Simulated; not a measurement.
# Simulated STM of Al(100)-c(2x2)-Cu surface alloy, part 2 of 3

Aim: Tersoff-Hamann images and vacuum spectra of Al(100)-c(2x2)-Cu surface alloy.

Plane-wave DFT, LDA, built-in PAW (the session's first sound run).

So far, work function, upper face (eV): step 2 (relaxing the slab) 4.56.

## 3. Band densities for the images

This step: plane-wave DFT, LDA, built-in PAW; Tersoff-Hamann images.

In the Tersoff-Hamann model the current follows the density of the states between the Fermi level and the bias, at the tip's place. That density is a faint tail, so the mesh is dense, empty bands are added and converged tightly, and narrow windows give the spectrum.

The input, input.yaml:

```yaml
crystal:
  lattice:
    - [4.05, 0.0, 0.0]
    - [0.0, 4.05, 0.0]
    - [0.0, 0.0, 23.551]
  atoms:
    - { symbol: Al, position: [0.0, 0.5, 0.3609188569] }
    - { symbol: Al, position: [0.5, 0.0, 0.3609188569] }
    - { symbol: Al, position: [0.0, 0.0, 0.446902467] }
    - { symbol: Al, position: [0.5, 0.5, 0.446902467] }
    - { symbol: Al, position: [0.0, 0.5, 0.5337746468] }
    - { symbol: Al, position: [0.5, 0.0, 0.5337746468] }
    - { symbol: Al, position: [0.0, 0.0, 0.616137449] }
    - { symbol: Cu, position: [0.5, 0.5, 0.5965643797] }
kpoints:
  mp_grid: { grid: [16, 16, 1] }
hamiltonian:
  xc: lda
scf:
  occupations: { method: fermi_dirac, width: 0.05 }
  convergence: { dr2_threshold: 1.0e-09 }
  n_extra_bands: 18
efield:
  axis: 3
  dipole_correction: true
  ramp_position: 0.97
  ramp_width: 0.06
output:
  band_densities:
    - { e_range: [-0.2, 0] }
    - { e_range: [-0.7, 0] }
    - { e_range: [-1.5, 0] }
    - { e_range: [0, 0.2] }
    - { e_range: [0, 0.7] }
    - { e_range: [0, 1.5] }
    - { e_range: [-2.0, -1.8] }
    - { e_range: [-1.8, -1.6] }
    - { e_range: [-1.6, -1.4] }
    - { e_range: [-1.4, -1.2] }
    - { e_range: [-1.2, -1.0] }
    - { e_range: [-1.0, -0.8] }
    - { e_range: [-0.8, -0.6] }
    - { e_range: [-0.6, -0.4] }
    - { e_range: [-0.4, -0.2] }
    - { e_range: [0.2, 0.4] }
    - { e_range: [0.4, 0.6] }
    - { e_range: [0.6, 0.8] }
    - { e_range: [0.8, 1.0] }
    - { e_range: [1.0, 1.2] }
    - { e_range: [1.2, 1.4] }
    - { e_range: [1.4, 1.6] }
    - { e_range: [1.6, 1.8] }
    - { e_range: [1.8, 2.0] }
  band_residual_tolerance: 0.0001
  dos: { projected: true, e_range: [-5, 4] }
  write_potential: true
  write_density: true
  volumetric_format: npy
```

Launch:

```bash
dft run input.yaml --threads 2 --pin off --max-ram 3072MiB --backend cpu --events-out ev --progress --plain --runs-dir out
```

Numbers of over 12 decimals in the logs are rounded to 6 here.

Log:

```text
[...]
Crystal: 8 atoms, lattice volume = 386.295 Å³
Basis set: ecut = 420 eV, 7575 PW (Γ)
Bands: 38, of which v1, the nominal top of the filled ones, is band 20 counted from 1 (19 counted from 0)
Symmetry: 8 space group operations
[...]
k-points: 45 of 256
[...]
SCF iter   1: F=—  HF=-10143.309181 eV  |F-HF|=—  |Δ(HF+E_count)|=         —  Δρ=3.57e-3  dr2=4.45e-2  ethr=1.77e-3  p=-0.005 e·Å  D=-2.16e-3 V/Å  ΔV_dip=0.05 eV  dr2_dipole=3.85e-5  V_vac-E_F(+/−)=4.47/4.42 eV  ⟨swp⟩=8.5  Hψ=9937  notcnv=0  defer=176
[...]
SCF iter  10: F=-10143.301473 eV  HF=-10143.301473 eV  |F-HF|=7.37e-10  |Δ(HF+E_count)|=   5.62e-9  Δρ=1.31e-7  dr2=9.14e-11  ethr=2.50e-12  p=-0.005 e·Å  D=-2.55e-3 V/Å  ΔV_dip=0.06 eV  dr2_dipole=6.92e-12  V_vac-E_F(+/−)=4.58/4.52 eV  ⟨swp⟩=25.3  Hψ=11851  notcnv=0
SCF 1 converged in 10 iterations: F = -10143.301473 eV  dr2 = 9.14e-11
[...]
SCF converged after 10 iterations
Free energy (F): -10143.301473 eV
[...]
Internal energy: -10143.274412 eV  (E = F + TS)
E sigma→0 (E₀):  -10143.287942 eV
Entropy (-TS):   -0.027061 eV (-3.383 meV/atom)
Fermi energy:    -0.171427 eV
Dipole field:    D = -0.002543 V/Å  (p = -0.005429 e·Å, saw-weighted, corrected)
Work function:   Φ+ = 4.5821 eV   Φ− = 4.5222 eV
[...]
--- Band table (eV; the first three rows and the last of 45) ---
  k-point 0: bands = [... 16 lower, -1.1001, -1.0746, -0.9964, -0.9964, 0.4612, 0.9643, 1.2069, 1.2069, ... 14 higher]
  k-point 1: bands = [... 16 lower, -1.3701, -1.0064, -0.9585, -0.5012, 0.6717, 0.7048, 1.2435, 1.3578, ... 14 higher]
  k-point 2: bands = [... 16 lower, -1.3177, -0.9193, -0.8465, -0.1002, 0.4648, 0.9248, 1.3529, 2.0042, ... 14 higher]
  k-point 44: bands = [... 16 lower, -3.3110, -2.4969, -2.4969, -1.9561, -1.8066, 0.0924, 0.5013, 0.5013, ... 14 higher]
--- Band densities, each state counted as filled ---
  window                                       electrons  max residual (eV)  cut levels
  e_range: [-0.2, 0]                            0.687500             7.0e-6           0
  e_range: [-0.7, 0]                            2.687500             7.0e-6           0
  e_range: [-1.5, 0]                            5.320312             7.0e-6           0
  e_range: [0, 0.2]                             0.656250             4.1e-5           0
  e_range: [0, 0.7]                             2.671875             5.0e-5           0
  e_range: [0, 1.5]                             5.406250             5.0e-5           0
  e_range: [-2, -1.8]                           0.750000             4.8e-6           0
  e_range: [-1.8, -1.6]                         0.609375             4.2e-6           0
  e_range: [-1.6, -1.4]                         0.609375             5.3e-6           0
  e_range: [-1.4, -1.2]                         0.601562             4.5e-6           0
  e_range: [-1.2, -1]                           0.828125             4.6e-6           0
  e_range: [-1, -0.8]                           0.593750             4.5e-6           0
  e_range: [-0.8, -0.6]                         0.875000             4.8e-6           0
  e_range: [-0.6, -0.4]                         0.718750             4.6e-6           0
  e_range: [-0.4, -0.2]                         0.812500             5.8e-6           0
  e_range: [0.2, 0.4]                           0.882812             4.6e-5           0
  e_range: [0.4, 0.6]                           0.625000             4.9e-5           0
  e_range: [0.6, 0.8]                           0.664062             5.0e-5           0
  e_range: [0.8, 1]                             0.843750             3.3e-5           0
  e_range: [1, 1.2]                             0.976562             3.4e-5           0
  e_range: [1.2, 1.4]                           0.523438             2.8e-5           0
  e_range: [1.4, 1.6]                           0.671875             3.4e-5           0
  e_range: [1.6, 1.8]                           0.843750             3.0e-5           0
  e_range: [1.8, 2]                             0.750000             2.2e-5           0
```

It took 88 s on 2 threads of Arm Neoverse N1, shared host; peak memory 1 GiB.

In the SCF lines HF is the Harris–Foulkes energy and dr2 the Hartree energy of the density residual, in eV; the loop may stop once dr2 is under the threshold and the program's other checks hold. Hψ counts applications of the Hamiltonian.

Numbers from this step:

```
energy at zero smearing        : -10143.2879 eV
work function, upper face      : 4.582 eV
work function, lower face      : 4.522 eV
dipole along the normal        : -0.005429 e·Å
decay constant at -0.2 V       : 1.205 Å⁻¹
decay constant at -0.7 V       : 1.206 Å⁻¹
decay constant at -1.5 V       : 1.209 Å⁻¹
decay constant at +0.2 V       : 1.193 Å⁻¹
decay constant at +0.7 V       : 1.200 Å⁻¹
decay constant at +1.5 V       : 1.207 Å⁻¹
step between the vacuum levels : 0.05989 eV
```

Tip height over the top atom over a1 and a2. Constant current at the density 2.614e-06 e/Å^3, sample bias +0.7 V.

Ten even steps from '_' (4.88 Å) to '@' (5.12 Å), each cell a mean:
```
@@@@@@@@@@%%%%##****++++====------====++++****##%%%%@@@@@@@@
@@@@@@@@%%%%####****++====----------====++****####%%%%@@@@@@
@@@@@@%%%%####****++++====----------====++++****####%%%%@@@@
%%%%%%%%####****++++==------::::::------==++++****####%%%%%%
##########****++++==------::::::::::------==++++****########
**********++++====----::::::......::::::----====++++********
****++++++++====----::::..............::::----====++++++++**
++++++======----::::::......______......::::::----======++++
========------::::......______________......::::------======
==----------::::::....__________________....::::::----------
----------::::::......__________________......::::::--------
------------::::......__________________......::::----------
========------::::......______________......::::------======
++==========----::::......__________......::::----==========
++++++++++====----::::::..............::::::----====++++++++
********++++++====----::::..........::::----====++++++******
########****++++====----::::::::::::::----====++++****######
%%%%%%######****++====------::::::------====++****######%%%%
@@%%%%%%%%####****++====--------------====++****####%%%%%%%%
@@@@@@@@%%%%####**++++====----------====++++**####%%%%@@@@@@
@@@@@@@@@@%%%%##****++======------======++****##%%%%@@@@@@@@
@@@@@@@@@@%%%%##****++++====------====++++****##%%%%@@@@@@@@
```
Columns: a1 from 0 to 0.967; rows upwards: a2 from 0 to 0.967.

Tip height over the top atom over a1 and a2. Constant current at the density 4.306e-06 e/Å^3, sample bias +1.5 V.

Values in Å, 12 rows by 16 columns, each cell a mean:
```
5.12 5.11 5.10 5.07 5.04 5.01 4.99 4.97 4.96 4.97 5.00 5.03 5.06 5.09 5.11 5.12
5.10 5.09 5.08 5.06 5.03 5.00 4.97 4.96 4.95 4.96 4.99 5.01 5.04 5.07 5.09 5.10
5.07 5.06 5.05 5.03 5.00 4.98 4.96 4.94 4.94 4.95 4.97 4.99 5.01 5.04 5.05 5.06
5.03 5.02 5.01 4.99 4.97 4.95 4.94 4.92 4.92 4.93 4.94 4.96 4.98 5.00 5.02 5.02
4.99 4.98 4.97 4.96 4.95 4.93 4.92 4.91 4.91 4.91 4.92 4.94 4.95 4.97 4.98 4.99
4.97 4.96 4.96 4.94 4.93 4.92 4.91 4.90 4.90 4.90 4.91 4.92 4.94 4.95 4.96 4.97
4.97 4.97 4.96 4.95 4.94 4.92 4.91 4.90 4.90 4.91 4.92 4.93 4.94 4.95 4.96 4.97
5.00 5.00 4.99 4.97 4.96 4.94 4.92 4.91 4.91 4.92 4.93 4.95 4.96 4.98 4.99 5.00
5.04 5.04 5.03 5.01 4.99 4.96 4.94 4.93 4.93 4.94 4.95 4.97 5.00 5.02 5.03 5.04
5.08 5.07 5.06 5.04 5.01 4.99 4.96 4.95 4.94 4.95 4.97 5.00 5.03 5.05 5.07 5.08
5.11 5.10 5.09 5.06 5.04 5.01 4.98 4.96 4.96 4.97 4.99 5.02 5.05 5.08 5.10 5.11
5.12 5.12 5.10 5.08 5.05 5.02 4.99 4.97 4.96 4.98 5.00 5.03 5.06 5.09 5.11 5.12
```
Columns: a1 from 0 to 0.967; rows upwards: a2 from 0 to 0.967.

Tip height over the top atom over a1 and a2. Constant current at the density 2.084e-06 e/Å^3, sample bias -0.7 V.

Ten even steps from '0' (4.90 Å) to '9' (5.10 Å), each cell a mean:
```
999998877655444444455677889999
999988876655444444455667888999
999888776554443334445567788899
888877665544333333344556677888
877776655443332223334455667777
777666554433222222233445566677
666555443322211111222334455566
555544433221111011112233444555
444443332211000000011223334444
444433322110000000001122333444
444433322110000000001122333444
444433322110000000001122333444
444443332211000000011223334444
555544333221110001112233344555
666555443322111111122334455566
666665544332222122223344556666
777776655443322222334455667777
888877665544333333344556677888
998887766554433333445566778889
999988776655444444455667788999
999998877655444444455677889999
999998877655544444555677889999
```
Columns: a1 from 0 to 0.967; rows upwards: a2 from 0 to 0.967.

Tip height over the top atom over a1 and a2. Constant current at the density 3.714e-06 e/Å^3, sample bias -1.5 V.

Ten even steps from '0' (4.92 Å) to '9' (5.08 Å), each cell a mean:
```
999998876655444444455667889999
999988776654443334445667788999
999887766554433333445566778899
888877665544333333344556677888
777776655443322222334455667777
776665544332222122223344556667
666555443322111111122334455566
555544433221110001112233444555
444443322211000000011222334444
444433222110000000001122233444
444333222110000000001122233344
444333222110000000001122233344
444443322111000000011122334444
555444332211100000111223344455
665554443322111111122334445556
666665544332221112223344556666
777766654433322222333445666777
888877665544333233344556677888
998887766554433333445566778889
999988776654443334445667788999
999998876655444444455667889999
999998877655444444455677889999
```
Columns: a1 from 0 to 0.967; rows upwards: a2 from 0 to 0.967.

Density over a1 and a2. Constant height 5 Å over the top atom, sample bias +0.2 V.

Ten even steps from '_' (5.56 × 1e-7 e/Å³) to '@' (6.61 × 1e-7 e/Å³), each cell a mean:
```
@@@@@@@@%%##**++++==--::......__......::--==++++**##%%@@@@@@
@@@@@@%%%%##**++==----::......__......::----==++**##%%%%@@@@
%%%%%%####****++==--::::....______....::::--==++****####%%%%
######****++++==----::......______......::----==++++****####
******++++++==----::::....__________....::::----==++++++****
++++========----::::......__________......::::----========++
------------::::........______________........::::----------
::::::::::::........______________________........::::::::::
................______________________________..............
............______________________________________..........
____________________________________________________________
..........__________________________________________........
................______________________________..............
::::::::::..........______________________..........::::::::
----------::::::......__________________......::::::--------
==========----::::::....______________....::::::----========
****++++++====----::::....__________....::::----====++++++**
######****++++==----::......______......::----==++++****####
%%%%%%####**++++==--::::....______....::::--==++++**####%%%%
@@@@%%%%####**++==----::....______....::----==++**####%%%%@@
@@@@@@@@%%##**++++==--::......__......::--==++++**##%%@@@@@@
@@@@@@@@%%####**++==--::......__......::--==++**####%%@@@@@@
```
Columns: a1 from 0 to 0.967; rows upwards: a2 from 0 to 0.967.

Table of local density of states 4 A over the top atom by energy, zero at the Fermi level; values in e/(Å³ eV):

```
energy (eV)  mean over the cell  over Cu (atom 8)  over Al (atom 7)
      -1.90              4.2e-6            4.1e-6            4.7e-6
      -1.70              5.0e-6            4.4e-6            6.6e-6
      -1.50              4.0e-6            2.4e-6            7.1e-6
      -1.30              8.0e-6            5.0e-6            1.3e-5
      -1.10              4.1e-5            3.5e-5            5.1e-5
      -0.90              2.4e-5            1.8e-5            3.3e-5
      -0.70              3.5e-5            3.0e-5            4.7e-5
      -0.50              3.9e-5            3.2e-5            5.2e-5
      -0.30              3.2e-5            2.1e-5            5.0e-5
      -0.10              3.3e-5            1.9e-5            5.6e-5
       0.10              3.3e-5            3.0e-5            4.1e-5
       0.30              4.9e-5            3.6e-5            7.4e-5
       0.50              4.1e-5            2.8e-5            6.5e-5
       0.70              3.6e-5            1.3e-5            7.4e-5
       0.90              4.0e-5            2.0e-5            7.8e-5
       1.10              2.3e-5            8.8e-6            5.5e-5
       1.30              1.8e-5            3.3e-5            2.3e-6
       1.50              1.5e-5            2.1e-5            1.4e-5
       1.70              5.1e-5            7.6e-5            4.2e-5
       1.90              3.1e-5            4.8e-5            2.8e-5
```

States from 0 to 0.2 eV. The planar mean of the window's density by height over the top atom:

```
height over the top atom (Å)  planar mean of the window's density (e/Å³)
                        1.50                                     0.00157
                        1.75                                      9.9e-4
                        2.00                                      6.1e-4
                        2.25                                      3.6e-4
                        2.50                                      2.1e-4
                        2.75                                      1.2e-4
                        3.00                                      6.9e-5
                        3.25                                      3.9e-5
                        3.50                                      2.2e-5
                        3.75                                      1.2e-5
                        4.00                                      6.6e-6
                        4.25                                      3.6e-6
                        4.50                                      2.0e-6
                        4.75                                      1.1e-6
                        5.00                                      5.9e-7
                        5.25                                      3.2e-7
                        5.50                                      1.7e-7
                        5.75                                      9.4e-8
                        6.00                                      5.1e-8
                        6.25                                      2.8e-8
                        6.50                                      1.5e-8
                        6.75                                      8.1e-9
                        7.00                                      4.4e-9
                        7.25                                      2.5e-9
```

Projected DOS per atom over height of the atomic layer and energy from the Fermi level. Layers: Al2 Al2 Al2 Cu Al from below.

Ten even steps from '0' (0.1 states/eV) to '9' (10.0 states/eV), each cell a mean:
```
00000
00000
00000
00000
00000
00000
00000
00000
00000
00000
00000
00000
00000
00000
00000
00000
00010
00050
00090
00020
00000
00000
```
Columns: height of the atomic layer (Å) from 8.5 to 14.5 (not evenly spaced); rows upwards: energy from the Fermi level (eV) from -4.97 to 3.92.

Band density in the ca plane at fractional y = 0.500, with atoms of Al and Cu within 0.2 Å of it.

Values in units of 1e-2 Å⁻³, 6 rows by 16 columns, each cell a mean:
```
0.0 0.1 0.5 0.3 0.5 0.4 0.6 0.3 0.4 0.2 0.1 0.0 0.0 0.0 0.0 0.0
0.0 0.1 0.4 0.4 0.5 0.5 0.7 0.4 0.4 0.3 0.1 0.0 0.0 0.0 0.0 0.0
0.0 0.1 0.2 0.3 0.4 0.2 0.7 0.2 2.7 2.3 0.1 0.0 0.0 0.0 0.0 0.0
0.0 0.1 0.3 0.3 0.5 0.3 0.7 0.3 1.6 1.4 0.1 0.0 0.0 0.0 0.0 0.0
0.0 0.1 0.4 0.5 0.5 0.5 0.7 0.4 0.4 0.3 0.1 0.0 0.0 0.0 0.0 0.0
0.0 0.1 0.5 0.2 0.5 0.4 0.6 0.2 0.4 0.2 0.1 0.0 0.0 0.0 0.0 0.0
```
Columns run along c (16.0 Å, from fractional 0.23 to 0.90 of the cell), rows up along a (4.0 Å). Atoms in or near the plane, at fractional coordinates: Al at (0.36, 0.00), Al at (0.45, 0.50), Al at (0.53, 0.00), Cu at (0.60, 0.50).

Band density in the ca plane at fractional y = 0.500, with atoms of Al and Cu within 0.2 Å of it.

Values in Å⁻³, 6 rows by 16 columns, each cell a mean:
```
0.00 0.01 0.02 0.01 0.02 0.01 0.02 0.01 0.01 0.01 0.01 0.00 0.00 0.00 0.00 0.00
0.00 0.00 0.02 0.02 0.02 0.02 0.02 0.02 0.01 0.02 0.01 0.00 0.00 0.00 0.00 0.00
0.00 0.00 0.01 0.01 0.02 0.01 0.02 0.01 0.10 0.09 0.01 0.00 0.00 0.00 0.00 0.00
0.00 0.00 0.01 0.01 0.02 0.01 0.02 0.01 0.06 0.06 0.01 0.00 0.00 0.00 0.00 0.00
0.00 0.00 0.02 0.02 0.02 0.02 0.02 0.02 0.01 0.01 0.01 0.00 0.00 0.00 0.00 0.00
0.00 0.01 0.02 0.01 0.02 0.01 0.02 0.01 0.01 0.01 0.01 0.00 0.00 0.00 0.00 0.00
```
Columns run along c (16.0 Å, from fractional 0.23 to 0.90 of the cell), rows up along a (4.0 Å). Atoms in or near the plane, at fractional coordinates: Al at (0.36, 0.00), Al at (0.45, 0.50), Al at (0.53, 0.00), Cu at (0.60, 0.50).

Band density in the ca plane at fractional y = 0.500, with atoms of Al and Cu within 0.2 Å of it.

Ten steps, logarithmic in the rise over the least value, from '0' (0.00 × 1e-1 Å⁻³) to '9' (9.33 × 1e-1 Å⁻³), each cell a mean:
```
00011243212332223332123222211100000000000000
00001234333333333333233322221100000000000000
00001233333333333333333333321100000000000000
00001122223333333332222344332100000000000000
00001122222333113332223697432100000000000000
00001112222332113332223798432100000000000000
00001122222333223332222576432100000000000000
00001223333333333333223333322100000000000000
00001233333333333333333322221100000000000000
00011234322333223333223322221100000000000000
00011343211332223332112221111100000000000000
```
Columns run along c (16.0 Å, from fractional 0.23 to 0.90 of the cell), rows up along a (4.0 Å). Atoms in or near the plane, at fractional coordinates: Al at (0.36, 0.00), Al at (0.45, 0.50), Al at (0.53, 0.00), Cu at (0.60, 0.50).

By hand: a state at energy E under a flat barrier decays with κ = 0.512 √(barrier in eV) Å⁻¹. For the window at +0.2 V the mean barrier is 4.58 − (+0.10) = 4.48 eV, so κ = 1.08 Å⁻¹ for states at the zone centre; the fit gives 1.19 Å⁻¹. It is larger, as for states with momentum along the surface, which decay faster.

Over the biases and setpoints the corrugation runs from 0.070 to 0.69 Å.

[end of part 2 of 3]

[Logs are printed without paths, hosts, clocks, repeated set-up lines and the standing remarks that a program may print on its own settings, such as how far it seeks lower states.]

[Hosts, paths, dates, database ids (printed as entryN), source tags and the programs' standing remarks are cut or masked in the printed files.]
